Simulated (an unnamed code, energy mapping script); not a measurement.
## GdP in the rock-salt structure: exchange couplings from total energies

Aim: the exchange couplings of GdP in the rock-salt structure from the energies of a few collinear orders, and the ordering temperature that they give.

Method: r²SCAN with U = 3.9 eV on Gd f, ortho-atomic projectors; plane waves, U on orthogonalised atomic orbitals unless named otherwise, collinear spin, no spin–orbit coupling, in the unnamed code.

### Step 1. The starting structure

It takes space group Fm-3m (No. 225, cubic). Conventional cell: a = 5.743 Å, b = 5.743 Å, c = 5.743 Å, α = 90.00°, β = 90.00°, γ = 90.00°. Nearest to Gd lie 6 P at 2.87 Å. P has 6 Gd at 2.87 Å nearest. rocksalt prototype, lattice guessed from radii. Farther neighbours are not listed.

Coordinates:

```cif
data_structure
_symmetry_space_group_name_H-M 'P 1'
_symmetry_Int_Tables_number 1
_cell_length_a 4.0607
_cell_length_b 4.0607
_cell_length_c 4.0607
_cell_angle_alpha 60.000
_cell_angle_beta 60.000
_cell_angle_gamma 60.000
_cell_volume 47.35
loop_
_atom_site_label
_atom_site_type_symbol
_atom_site_fract_x
_atom_site_fract_y
_atom_site_fract_z
_atom_site_occupancy
Gd1 Gd 0.00000 0.00000 0.00000 1
P2 P 0.50000 0.50000 0.50000 1
```

This cell was built for the study (rocksalt prototype, lattice guessed from radii), not taken from an experiment; the compound need not form in this structure.

The cell was relaxed beforehand in the unnamed code under PBE with U = 6.9 eV on Gd f, ortho-atomic projectors, from parallel moments.

A Hubbard U penalises fractional filling of the shell. It raises the cost of virtual hops to the neighbours, so couplings that rest on such hops usually weaken.

### Step 2. A first run with parallel moments

One run in the crystal's own cell, under PBEsol with U = 6.6 eV on Gd f, ortho-atomic projectors, shows which elements keep a moment. Transition or f elements with 0.3 μB or more enter the spin model; moments induced on other atoms do not.

Input file input.yaml:

```yaml
crystal:
  lattice:
    - [0.0, 2.871318687, 2.871318687]
    - [2.871318687, 0.0, 2.871318687]
    - [2.871318687, 2.871318687, 0.0]
  atoms:
    - { symbol: Gd, position: [0.0, 0.0, 0.0], spin: 7.0 }
    - { symbol: P, position: [0.5, 0.5, 0.5] }
magnetization:
  spin_polarized: true
kpoints:
  mp_grid: { grid: [12, 12, 12] }
hamiltonian:
  xc: pbesol
  hubbard:
    sites: [{ species: Gd, l: f, u_eff: 6.6 }]
    projectors: ortho-atomic
scf:
  occupations: { method: fermi_dirac, width: 0.1 }
output:
  eigenvalues: true
```

The run is started by

```
dft run input.yaml --threads 4 --pin off --max-ram 8192MiB --backend cpu --events-out ev --progress --plain --runs-dir out
```

Numbers of over 12 decimals in the logs are rounded to 6 here.

The program printed:

```text
Engine: dft, aarch64-unknown-linux-gnu
Pseudopotentials: kind: paw
Pseudopotential: Gd, paw, valence charge 18, recommended cutoff 420 eV (normal), Gd.paw
Pseudopotential: P, paw, valence charge 5, recommended cutoff 420 eV (normal), P.paw
Functional definition: PBEsol
  exchange = pbesol_x
  correlation = pbesol_c
Crystal: 2 atoms, lattice volume = 47.345 Å³
Basis set: ecut = 420 eV, 941 PW (Γ)
Bands: 19, of which v1, the nominal top of the filled ones, is band 12 counted from 1 (11 counted from 0)
Symmetry: 48 space group operations
Space group: Fm-3m (ITA 225), of the structure as read, at distance tolerance 3.6e-5 Å
Magnetic group: BNS 225.116 (UNI 1618), of the structure as read, at distance tolerance 3.6e-5 Å
k-points: 72 of 1728
Non-local potential: Gd, projectors of the file, l = 0: 3, l = 1: 2, l = 2: 2, l = 3: 3
Non-local potential: P, projectors of the file, l = 0: 2, l = 1: 2, l = 2: 2
PAW form: soft (Blöchl's): semilocal exchange-correlation on the pseudo side does not see the compensation charge
PAW frozen core: Gd, regenerated for the run's functional, and the local potential with it (the file was generated under x = pbe(κ = 0.804, μ = 0.219515), c = pbe(β = 0.066725))
PAW frozen core: P, regenerated for the run's functional, and the local potential with it (the file was generated under x = pbe(κ = 0.804, μ = 0.219515), c = pbe(β = 0.066725))
PAW one-centre angular grid: Gd, 590 points (default); XC on 64 Gauss nodes
PAW one-centre angular grid: P, 110 points (default); XC on 64 Gauss nodes
Initial density: superposition of atomic densities (chi_scale 0.1, normalization cell, long waves kept (reshape's long-wave potential 0.00 eV rms))
Starting moments: Σ|m| = 7 μB on 1 of 2 sites
Initial wavefunctions: pseudopotential atomic-orbital guess
Functional: x = pbesol(κ = 0.804, μ = 0.123457), c = pbesol(β = 0.046)
iter 1 solved again at ethr=2.97e-3 eV; its pass at ethr=3.10e-3 eV (dr2=6.82e-1 eV) is discarded
SCF iter   1: F=—  HF=-9969.907878 eV  |F-HF|=—  |Δ(HF+E_count)|=         —  Δρ=4.57e-2 (↑1.77e-2 ↓4.57e-2)  dr2=6.81e-1  dr2_m=3.51e-1  M=7.005 μB ∫|m|=7.153 μB  β_m=0.30  ethr=2.97e-3  ⟨swp⟩=1.0  Hψ=17309  notcnv=0
Mixer restart at iter 1: flushing history
preconditioner: auto → Kerker (q_TF=auto, 2.419 Å⁻¹)  [metal: Δε(μ)=0.102 eV  Ē_g=13.328 eV  σ=0.100 eV  W_gap=0.25  n_scr=14 (ndim 8)  ℏωp=24.7 eV  f_vac=0.000  D(μ)=0.15/eV (n_scr^D=0)]
spin=Collinear: Kerker preconditioning applied to the charge; magnetization (m = ρ↑ − ρ↓) channel mixes plain (no charge-response kernel on spin).
[...]
SCF iter   6: F=—  HF=-9971.044462 eV  |F-HF|=—  |Δ(HF+E_count)|=   9.80e-4  Δρ=4.81e-4 (↑4.81e-4 ↓2.07e-4)  dr2=1.45e-4  dr2_m=9.98e-6  M=7.007 μB ∫|m|=7.222 μB  β_m=0.70  ethr=3.28e-6  ⟨swp⟩=2.0  Hψ=4476  notcnv=0  defer=11
SCF iter   7: F=—  HF=-9971.044399 eV  |F-HF|=—  |Δ(HF+E_count)|=   6.23e-5  Δρ=1.04e-4 (↑9.96e-5 ↓1.04e-4)  dr2=1.38e-5  dr2_m=2.76e-8  M=7.007 μB ∫|m|=7.222 μB  β_m=0.79  ethr=6.31e-7  ⟨swp⟩=2.0  Hψ=4964  notcnv=0  defer=13
SCF iter   8: F=—  HF=-9971.044396 eV  |F-HF|=—  |Δ(HF+E_count)|=   3.39e-6  Δρ=2.73e-5 (↑2.55e-5 ↓2.73e-5)  dr2=1.54e-6  dr2_m=9.89e-10  M=7.007 μB ∫|m|=7.222 μB  β_m=0.90  ethr=5.98e-8  ⟨swp⟩=1.9  Hψ=3736  notcnv=0  defer=13
SCF iter   9: F=—  HF=-9971.044396 eV  |F-HF|=—  |Δ(HF+E_count)|=   1.03e-7  Δρ=9.73e-6 (↑9.29e-6 ↓9.73e-6)  dr2=1.97e-7  dr2_m=1.74e-10  M=7.007 μB ∫|m|=7.222 μB  β_m=0.95  ethr=6.69e-9  ⟨swp⟩=2.4  Hψ=4105  notcnv=0  defer=13
SCF iter  10: F=-9971.044396 eV  HF=-9971.044396 eV  |F-HF|=3.83e-9  |Δ(HF+E_count)|=   6.50e-8  Δρ=2.71e-6 (↑2.71e-6 ↓2.45e-6)  dr2=1.64e-8  dr2_m=9.72e-11  M=7.007 μB ∫|m|=7.222 μB  ethr=4.35e-10  ⟨swp⟩=3.1  Hψ=10494  notcnv=0
SCF 1 converged in 10 iterations: F = -9971.044396 eV  dr2 = 1.64e-8
[...]
SCF converged after 10 iterations
Magnetization: 7.0071 μB (15.0035 up, 7.9965 down)
Absolute magnetization: 7.2221 μB (∫|ρ↑−ρ↓|, with the PAW one-centre terms)
Spin contamination: 0.0256 ħ² per cell (⟨S²⟩ above its minimum at these occupations)
Per-site moments (μB) at R_I (Å): [(7.011759, 1.184419), (-0.100569, 1.184419)]
Free energy (F): -9971.044396 eV
Harris-Foulkes:  -9971.044396 eV  (|F-HF|=3.83e-9)
Internal energy: -9971.036163 eV  (E = F + TS)
E sigma→0 (E₀):  -9971.040279 eV
Entropy (-TS):   -0.008234 eV (-4.117 meV/atom)
Fermi energy:    10.875200 eV
--- Per-component energies (eV) ---
  E_band       = -48.040070
  E_kinetic    = 475.351517
  E_local      = -2250.664774  (includes V_loc(G=0)·N_el)
  E_nonlocal   = 321.342048
  E_hartree    = 927.462351
  E_xc         = -294.430223
  E_vxc        = -315.346362  (∫ρ·V_xc dr)
  E_hubbard    = 0.116978  (on-site DFT+U / exact-exchange correction)
  E_vhub       = -22.931576  (the Hubbard potential's part of the band-sum identity)
  E_paw        = -6898.852118  (= ΣΔE_a)
  E_vpaw       = -110.711530  (= ΣTr[D̂ρ^β])
  E_aug_tail   = 0.000003  (compensation charges beyond the density's cutoff)
  E_ewald      = -2252.069213
  E_core_change = 0.707267  (= ΣΔE_core)
  E_smearing   = -0.008234  (= −TS)
  E_closure    = -0.000000  (closes the sum)
  Σ components = -9971.044396   (vs F -9971.044396, Δ=0.00e0)
--- Band table (eV; the first three rows and the last of 144) ---
  k-point 0 ↑: bands = [... 8 lower, 2.9482, 3.0206, 3.0206, 3.0206, 11.5097, 11.5097, 11.5097, 12.0515, ... 3 higher]
  k-point 1 ↑: bands = [... 8 lower, 2.9507, 3.0171, 3.0171, 3.0208, 10.7498, 10.9681, 10.9681, 12.2328, ... 3 higher]
  k-point 2 ↑: bands = [... 8 lower, 2.9586, 3.0076, 3.0076, 3.0212, 9.6319, 10.2268, 10.2268, 12.5848, ... 3 higher]
  k-point 71 ↓: bands = [... 8 lower, 13.7671, 13.7671, 14.7655, 14.7751, 14.7751, 14.8289, 14.8580, 15.1704, ... 3 higher]
Occupation matrices written to <dir>
```

It took 3 s on 4 threads of Arm Neoverse V1, shared host; peak memory 0.47 GiB; 10 s of CPU time.

Spin moment in the sphere by atom:

```csv
atom,spin moment in the sphere (μB)
Gd1,7.01
P2,-0.10
```

The run ends ferromagnetic; Gd carries the moments.

### Step 3. One set of occupation matrices for all orders

A corrected shell can settle in several orbital fillings. One parallel run, with an occupation width a fifth wider than the orders use, therefore is to supply the occupation matrices. All orders start from them.

input.yaml, the sections that differ from step 2:

```yaml
hamiltonian:
  xc: r2scan
  hubbard:
    sites: [{ species: Gd, l: f, u_eff: 3.9 }]
    projectors: ortho-atomic
scf:
  occupations: { method: fermi_dirac, width: 0.144 }
# crystal, magnetization, kpoints, output: as in step 2
```

The program printed:

```text
[...]
Crystal: 2 atoms, lattice volume = 47.345 Å³
Basis set: ecut = 500 eV, 1243 PW (Γ), exchange–correlation on 120×120×120 points (64 copies of the dense FFT grid, shifted against one another)
Bands: 19, of which v1, the nominal top of the filled ones, is band 12 counted from 1 (11 counted from 0)
Symmetry: 48 space group operations
[...]
k-points: 72 of 1728
[...]
Starting moments: Σ|m| = 7 μB on 1 of 2 sites
[...]
SCF iter   1: F=—  HF=-10107.562512 eV  |F-HF|=—  |Δ(HF+E_count)|=         —  Δρ=4.83e-2 (↑2.20e-2 ↓4.83e-2)  dr2=7.68e-1  dr2_τ=1.61e-2  dr2_m=4.21e-1  M=7.006 μB ∫|m|=7.157 μB  β_m=1.00  ethr=3.10e-3  ⟨swp⟩=5.5  Hψ=12965  notcnv=0
[...]
SCF iter  14: F=-10108.864900 eV  HF=-10108.864900 eV  |F-HF|=2.64e-8  |Δ(HF+E_count)|=   3.93e-8  Δρ=2.69e-6 (↑2.69e-6 ↓2.61e-6)  dr2=5.05e-9  dr2_τ=5.03e-10  dr2_m=6.79e-11  M=7.005 μB ∫|m|=7.271 μB  ethr=4.83e-11  ⟨swp⟩=3.2  Hψ=11606  notcnv=0
SCF 1 converged in 14 iterations: F = -10108.864900 eV  dr2 = 5.05e-9
[...]
this state was not tested for a lower state beside it, because the mixer in use, unlike msr1, does not test its closes by its own steps (another_mixer; see scf.mixing.algorithm and scf.lower_state_search)
SCF converged after 14 iterations
Magnetization: 7.0053 μB (15.0026 up, 7.9974 down)
Absolute magnetization: 7.2711 μB (∫|ρ↑−ρ↓|, with the PAW one-centre terms)
[...]
Per-site moments (μB) at R_I (Å): [(7.033852, 1.184419), (-0.124361, 1.184419)]
Free energy (F): -10108.864900 eV
[...]
Internal energy: -10108.851427 eV  (E = F + TS)
E sigma→0 (E₀):  -10108.858164 eV
Entropy (-TS):   -0.013474 eV (-6.737 meV/atom)
Fermi energy:    11.007122 eV
[...]
--- Band table (eV; the first three rows and the last of 144) ---
  k-point 0 ↑: bands = [... 8 lower, 3.9876, 4.0487, 4.0487, 4.0487, 11.5316, 11.5316, 11.5316, 12.3590, ... 3 higher]
  k-point 1 ↑: bands = [... 8 lower, 3.9897, 4.0453, 4.0453, 4.0489, 10.8261, 11.0049, 11.0049, 12.5328, ... 3 higher]
  k-point 2 ↑: bands = [... 8 lower, 3.9956, 4.0362, 4.0362, 4.0493, 9.6991, 10.2418, 10.2418, 12.8939, ... 3 higher]
  k-point 71 ↓: bands = [... 8 lower, 14.0646, 14.0646, 14.9916, 14.9976, 14.9976, 15.0790, 15.0825, 15.5728, ... 3 higher]
Occupation matrices written to <dir>
```

It took 7.2 s on 4 threads; peak memory 0.61 GiB; 26 s of CPU time.

This step gave:

```yaml
final_state: ferromagnetic
electrons_in_the_corrected_shells: 7.025 e
largest_moment: 7.034 μB
```

### Step 4. Order 1: parallel, cell A of 4 atoms

Each cell gets its own parallel run on the same mesh, so that most of the mesh error cancels in the differences.

Input file input.yaml:

```yaml
crystal:
  lattice:
    - [0.0, -2.871318687, -2.871318687]
    - [-2.871318687, 0.0, -2.871318687]
    - [2.871318687, 2.871318687, -5.742637374]
  atoms:
    - { symbol: Gd, position: [0.5, 0.5, 0.5], spin: 7.0 }
    - { symbol: Gd, position: [0.0, 0.0, 0.0], spin: 7.0 }
    - { symbol: P, position: [0.75, 0.75, 0.75] }
    - { symbol: P, position: [0.25, 0.25, 0.25] }
magnetization:
  spin_polarized: true
kpoints:
  mp_grid: { grid: [11, 11, 11] }
hamiltonian:
  xc: r2scan
  hubbard:
    sites:
      - { species: Gd, l: f, u_eff: 3.9 }
      - { site: 0, l: f, u_eff: 3.9, starting_ns: [{ spin: up, occupation_matrix: gd1_major }, { spin: down, occupation_matrix: gd1_minor }] }
      - { site: 1, l: f, u_eff: 3.9, starting_ns: [{ spin: up, occupation_matrix: gd1_major }, { spin: down, occupation_matrix: gd1_minor }] }
    projectors: ortho-atomic
    occupation_matrices:
      gd1_major:
        matrix:
          - [0.998, 0.0, 0.0, 0.0, 0.0, 0.0, 0.0]
          - [0.0, 0.998, 0.0, 0.0, 0.0, 0.0, 0.0]
          - [0.0, 0.0, 0.998, 0.0, 0.0, 0.0, 0.0]
          - [0.0, 0.0, 0.0, 0.999, 0.0, 0.0, 0.0]
          - [0.0, 0.0, 0.0, 0.0, 0.999, 0.0, 0.0]
          - [0.0, 0.0, 0.0, 0.0, 0.0, 0.998, 0.0]
          - [0.0, 0.0, 0.0, 0.0, 0.0, 0.0, 0.998]
      gd1_minor:
        matrix:
          - [0.009, 0.0, 0.0, 0.0, 0.0, 0.0, 0.0]
          - [0.0, 0.005, 0.0, 0.0, 0.0, -0.003, 0.0]
          - [0.0, 0.0, 0.005, 0.0, 0.0, 0.0, 0.003]
          - [0.0, 0.0, 0.0, 0.003, 0.0, 0.0, 0.0]
          - [0.0, 0.0, 0.0, 0.0, 0.001, 0.0, 0.0]
          - [0.0, -0.003, 0.0, 0.0, 0.0, 0.007, 0.0]
          - [0.0, 0.0, 0.003, 0.0, 0.0, 0.0, 0.007]
scf:
  occupations: { method: fermi_dirac, width: 0.12 }
output:
  eigenvalues: true
  write_density: true
  write_potential: true
  elf: true
  volumetric_format: npy
```

The program printed:

```text
Warning: crystal.symmetry: narrowed to the stabiliser of the occupation matrices — unitary ops 24 → 8; lowered by the specified shells (site 0, l: f), (site 1, l: f); largest admitted image defect 4.4e-16, smallest excluded 1.0e-3 — at a rounding scale rather than a splitting's, so precision (not physics) most likely lowered the group: (i) a fixed point transcribed at too few decimals — re-emit the block at full precision (to 7 decimals or more, rounded to nearest) from a symmetrised source (a converged report's `n_mat` / `n_mat_spinor`) (of a frozen-density pass: in the run whose state it reads); [rest of the remark cut]
[...]
Crystal: 4 atoms, lattice volume = 94.690 Å³
Basis set: ecut = 500 eV, 2437 PW (Γ), exchange–correlation on 120×120×216 points (64 copies of the dense FFT grid, shifted against one another)
Bands: 36, of which v1, the nominal top of the filled ones, is band 23 counted from 1 (22 counted from 0)
Symmetry: 8 space group operations
k-points: 366 of 1331
[...]
Starting moments: Σ|m| = 14 μB on 2 of 4 sites
[...]
SCF iter   1: F=—  HF=-20217.414491 eV  |F-HF|=—  |Δ(HF+E_count)|=         —  Δρ=5.51e-2 (↑2.21e-2 ↓5.51e-2)  dr2=2.00e0  dr2_τ=4.40e-2  dr2_m=1.03e0  M=14.011 μB ∫|m|=14.325 μB  β_m=1.00  ethr=3.10e-3  ⟨swp⟩=6.2  Hψ=104634  notcnv=0
[...]
SCF iter   5: F=—  HF=-20217.690886 eV  |F-HF|=—  |Δ(HF+E_count)|=   5.45e-2  Δρ=1.78e-3 (↑1.78e-3 ↓8.48e-4)  dr2=2.55e-3  dr2_τ=1.56e-4  dr2_m=4.95e-4  M=14.008 μB ∫|m|=14.545 μB  β_m=1.20  ethr=2.98e-5  ⟨swp⟩=2.0  Hψ=48898  notcnv=0  defer=962
[...]
spin-set hold released at iteration 5 (site moments contracting): the magnetisation degrees of freedom join the quasi-Newton model from the next iteration; the mixer history was flushed
SCF iter   6: F=—  HF=-20217.705244 eV  |F-HF|=—  |Δ(HF+E_count)|=   1.44e-2  Δρ=1.14e-3 (↑1.07e-3 ↓1.14e-3)  dr2=2.71e-3  dr2_τ=3.98e-5  dr2_m=6.18e-6  M=14.008 μB ∫|m|=14.550 μB  β_m=1.20  ethr=5.54e-6  ⟨swp⟩=2.0  Hψ=47264  notcnv=0  defer=962  κ⁻¹=1.0e0(r=1)
[...]
SCF iter  16: F=-20217.725967 eV  HF=-20217.725967 eV  |F-HF|=2.28e-8  |Δ(HF+E_count)|=   1.04e-8  Δρ=7.17e-7 (↑7.17e-7 ↓5.22e-7)  dr2=4.59e-10  dr2_τ=6.19e-11  dr2_m=4.14e-11  M=14.008 μB ∫|m|=14.543 μB  ethr=8.05e-12  ⟨swp⟩=3.5  Hψ=68395  notcnv=0
SCF 1 converged in 16 iterations: F = -20217.725967 eV  dr2 = 4.59e-10
[...]
SCF converged after 16 iterations
Magnetization: 14.0078 μB (30.0039 up, 15.9961 down)
Absolute magnetization: 14.5429 μB (∫|ρ↑−ρ↓|, with the PAW one-centre terms)
[...]
Per-site moments (μB) at R_I (Å): [(7.033687, 1.184419), (7.033687, 1.184419), (-0.125157, 1.184419), (-0.125157, 1.184419)]
Free energy (F): -20217.725967 eV
[...]
Internal energy: -20217.709266 eV  (E = F + TS)
E sigma→0 (E₀):  -20217.717616 eV
Entropy (-TS):   -0.016701 eV (-4.175 meV/atom)
Fermi energy:    11.000540 eV
[...]
--- Specified on-site occupations, and those of the state reported ---
  electrons in the specified blocks: 14.0500 specified, 14.0509 found
  site 1 (l=f) ↓: largest change of an orbital's occupation 0.0006; electrons 0.0370 specified, 0.0361 found; spectral distance 0.0009
[...]
site 0 (l=f) ↑: largest change of an orbital's occupation 0.0006; electrons 6.9880 specified, 6.9893 found; spectral distance 0.0011
[...]
--- Band table (eV; the first three rows and the last of 732) ---
  k-point 0 ↑: bands = [... 19 lower, 4.0479, 4.0479, 4.0479, 4.0502, 4.1665, 6.5848, 8.6981, 8.6981, ... 9 higher]
  k-point 1 ↑: bands = [... 19 lower, 4.0469, 4.0469, 4.0480, 4.0501, 4.1495, 6.6724, 8.7285, 8.7285, ... 9 higher]
  k-point 2 ↑: bands = [... 19 lower, 4.0439, 4.0439, 4.0481, 4.0500, 4.1085, 6.9196, 8.8193, 8.8193, ... 9 higher]
  k-point 365 ↓: bands = [... 19 lower, 14.8317, 14.9225, 14.9372, 14.9610, 14.9673, 14.9871, 14.9907, 15.0813, ... 9 higher]
Occupation matrices written to <dir>
```

The job ended after 2.5 min (4 threads; peak memory 2.7 GiB).

Spin moment in the sphere by atom:

```
atom  spin moment in the sphere (μB)
 Gd1                            7.03
 Gd2                            7.03
  P3                           -0.13
  P4                           -0.13
```

The run ends ferromagnetic.

Spin density in the ac plane at fractional y = 0.000, with atoms of Gd within 0.2 Å of it.

Ten even steps from '_' (0 e/Å³) to '@' (14 e/Å³), each cell a mean:
```
##++..__________________..==
--::______________________..
____________________________
____________________________
____________________________
____________________________
____________________________
____________________________
____________________________
____________________________
____________________________
____________________________
____________________________
____________________________
____________________________
____________________________
____________________________
____________________________
____________________________
____________________________
____________________________
..________________________..
++::____________________::++
@@++..__________________--##
```
Columns run along a (4.1 Å), rows up along c (7.0 Å). Atoms in or near the plane, at fractional coordinates: Gd at (0.00, 0.00).

ELF in the ac plane at fractional y = 0.000, with atoms of Gd within 0.2 Å of it. It is the smooth field of the valence electrons, not physical close to the nuclei.

Values, 24 rows by 14 columns, each cell a mean:
```
0.48 0.67 0.83 0.70 0.24 0.08 0.15 0.22 0.17 0.09 0.21 0.59 0.83 0.73
0.81 0.82 0.82 0.66 0.23 0.12 0.30 0.45 0.42 0.24 0.13 0.34 0.73 0.83
0.73 0.74 0.66 0.44 0.17 0.22 0.55 0.70 0.72 0.62 0.33 0.17 0.34 0.58
0.36 0.40 0.32 0.19 0.16 0.38 0.70 0.79 0.81 0.79 0.64 0.38 0.16 0.21
0.07 0.06 0.06 0.09 0.28 0.58 0.79 0.83 0.84 0.84 0.81 0.72 0.42 0.18
0.14 0.06 0.05 0.13 0.41 0.67 0.81 0.84 0.84 0.84 0.84 0.81 0.67 0.43
0.34 0.14 0.09 0.17 0.46 0.68 0.80 0.83 0.84 0.84 0.84 0.83 0.77 0.64
0.42 0.20 0.10 0.15 0.39 0.61 0.77 0.81 0.83 0.84 0.83 0.82 0.77 0.67
0.39 0.20 0.09 0.09 0.23 0.43 0.64 0.73 0.78 0.79 0.79 0.78 0.72 0.62
0.30 0.15 0.08 0.07 0.12 0.23 0.44 0.58 0.67 0.70 0.70 0.68 0.62 0.51
0.17 0.11 0.09 0.09 0.09 0.11 0.19 0.29 0.40 0.45 0.47 0.46 0.39 0.30
0.14 0.14 0.17 0.18 0.18 0.16 0.14 0.15 0.20 0.24 0.26 0.25 0.22 0.17
0.19 0.28 0.37 0.41 0.41 0.38 0.31 0.22 0.13 0.11 0.11 0.10 0.10 0.12
0.32 0.46 0.57 0.61 0.62 0.61 0.54 0.43 0.25 0.14 0.08 0.07 0.09 0.15
0.47 0.63 0.73 0.77 0.78 0.77 0.74 0.68 0.52 0.33 0.13 0.08 0.11 0.23
0.53 0.69 0.79 0.82 0.83 0.83 0.81 0.78 0.68 0.50 0.23 0.11 0.12 0.26
0.49 0.69 0.80 0.83 0.84 0.84 0.84 0.82 0.76 0.63 0.33 0.14 0.10 0.20
0.34 0.60 0.78 0.83 0.83 0.84 0.84 0.83 0.78 0.64 0.32 0.12 0.06 0.10
0.11 0.29 0.63 0.78 0.83 0.84 0.84 0.83 0.75 0.55 0.20 0.08 0.05 0.06
0.15 0.13 0.33 0.61 0.79 0.82 0.82 0.80 0.67 0.39 0.13 0.13 0.20 0.22
0.61 0.42 0.19 0.23 0.54 0.71 0.75 0.71 0.47 0.21 0.21 0.44 0.65 0.69
0.82 0.75 0.46 0.18 0.23 0.45 0.59 0.54 0.28 0.13 0.34 0.66 0.82 0.83
0.65 0.81 0.75 0.43 0.10 0.13 0.26 0.26 0.12 0.09 0.42 0.75 0.82 0.67
0.23 0.64 0.82 0.62 0.16 0.07 0.12 0.14 0.08 0.07 0.38 0.74 0.80 0.47
```
Columns run along a (4.1 Å), rows up along c (7.0 Å). Atoms in or near the plane, at fractional coordinates: Gd at (0.00, 0.00).

[end of part 1 of 3]

[Logs and program files are shortened in this print: banners, set-up blocks, solver, clock and traceback lines can be left out without a mark of their own.]

[Logs are printed without paths, hosts, clocks, repeated set-up lines and the standing remarks that a program may print on its own settings, such as how far it seeks lower states.]

[Hosts, paths, dates, database ids (printed as entryN), source tags and the programs' standing remarks are cut or masked in the printed files.]

[Where a cell is said to come from a database of computed structures, the database is the Materials Project.]
